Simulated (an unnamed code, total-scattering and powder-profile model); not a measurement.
# Local structure from G(r)

The sample is crystalline GeCBr. Simulated PDF in the usual small-box form: Gaussian pair peaks weighted by bi bj/⟨b⟩² (atomic numbers for X-rays), the baseline −4πρ₀r, resolution damping and a Fourier cut at Qmax. Settings: X-ray weights (bi = Z), Uiso Br 0.0062, Ge 0.0069, C 0.0095 Å², Qmax 22 Å⁻¹, Qdamp 0.06 Å⁻¹, Qbroad 0.01 Å⁻¹, δ₂ 2.5 Å², r up to 20.0 Å.

r in Å, G in Å⁻²: 0.90 -0.6, 1.00 -0.7, 1.10 -0.7, 1.20 -0.8, 1.30 -0.8, 1.40 -0.8, 1.50 -1.0, 1.60 -1.0, 1.70 -1.0, 1.80 -1.2, 1.90 -0.9, 2.00 0.0, 2.10 0.2, 2.20 -0.5, 2.30 -1.4, 2.40 -1.1, 2.50 1.2, 2.60 2.5, 2.70 0.6, 2.80 -1.5, 2.90 -1.8, 3.00 -1.5, 3.10 -0.4, 3.20 1.5, 3.30 2.2, 3.40 1.4, 3.50 -0.1, 3.60 -1.1, 3.70 -0.6, 3.80 0.5, 3.90 1.3, 4.00 1.4, 4.10 0.5, 4.20 -0.3, 4.30 -0.1, 4.40 0.0, 4.50 0.1, 4.60 1.1, 4.70 1.0, 4.80 -1.1, 4.90 -2.3, 5.00 -1.1, 5.10 0.6, 5.20 0.4, 5.30 0.0, 5.40 1.8, 5.50 2.9, 5.60 0.8, 5.70 -1.2, 5.80 -1.6, 5.90 -2.1, 6.00 -2.4, 6.10 -2.1, 6.20 -0.9, 6.30 1.5, 6.40 2.7, 6.50 1.5, 6.60 0.9, 6.70 1.6, 6.80 1.3, 6.90 -0.2, 7.00 -1.5, 7.10 -2.4, 7.20 -2.7, 7.30 -2.9, 7.40 -3.1, 7.50 -2.6, 7.60 -0.8, 7.70 1.7, 7.80 2.7, 7.90 1.8, 8.00 1.6, 8.10 2.1, 8.20 1.7, 8.30 1.9, 8.40 2.4, 8.50 1.3, 8.60 0.1, 8.70 0.1, 8.80 -0.3, 8.90 -1.0, 9.00 -1.7, 9.10 -2.3, 9.20 -2.4, 9.30 -1.4, 9.40 0.1, 9.50 1.5, 9.60 1.9, 9.70 0.9, 9.80 -0.7, 9.90 -2.3, 10.00 -3.0, 10.10 -1.9, 10.20 0.7, 10.30 3.2, 10.40 3.2, 10.50 0.8, 10.60 -1.4, 10.70 -2.0, 10.80 -1.5, 10.90 -0.2, 11.00 0.5, 11.10 0.0, 11.20 -0.6, 11.30 -0.8, 11.40 -0.5, 11.50 0.4, 11.60 1.6, 11.70 2.2, 11.80 2.5

Q: Which pairs make the first peaks, at what distances and how many?

| maximum (Å) | G (Å⁻²) | heaviest pairs near it |
| --- | --- | --- |
| 2.07 | 0.3 | Ge–C 2.038 to 2.125 Å, 4 per Ge on average |
| 2.59 | 2.5 | Br–Ge 2.590 Å, 2 per Br on average |
| 3.29 | 2.2 | Ge–Ge 3.214 to 3.388 Å, 6 per Ge on average; Br–Br 3.388 Å, 2 per Br on average |
| 3.97 | 1.5 | Br–Br 3.864 to 4.068 Å, 6 per Br on average; Ge–Ge 3.864 Å, 2 per Ge on average; Ge–C 3.953 Å, 4 per Ge on average |

Weights bi bj/⟨b⟩² an atom pair: Br–Br 2.07, Br–Ge 1.89, Br–C 0.35, Ge–Ge 1.73, Ge–C 0.32, C–C 0.06.

Further pairs under 3.3 Å, not among the heaviest above: C–C 2.647 Å, 4 per C; Br–C 3.243 Å, 1 per Br.

Some elements scatter nearly alike (Br and Ge), so their split among the neighbours comes from the model, not from G(r).

Below the shortest distance G follows −4πρ₀r with ρ₀ = 0.0509 Å⁻³, a slope of -0.640 Å⁻³. The cut at Qmax adds ripples of period 2π/Qmax = 0.29 Å.

The structure:

Space group Pmmn (no. 59, origin choice 1), a = 3.3880 Å, b = 3.8636 Å, c = 9.0041 Å.

```csv
site,atom,x,y,z
2a,Br,0,0,0.6752
2b,Ge,1/2,0,0.8927
2a,C,0,0,0.0353
```

A made-up structure: cell and coordinates come from a r2SCAN relaxation of a made-up starting structure.

The run (unnamed code, cell relaxation, r2SCAN, GeCBr, 6 atoms, k-mesh 8×6×4, cutoff 500 eV) took 57 s on 4 threads of Arm Neoverse V2, shared host.

[Logs are printed without paths, hosts, clocks, repeated set-up lines and the standing remarks that a program may print on its own settings, such as how far it seeks lower states.]

[A formula made up here can match a known compound.]
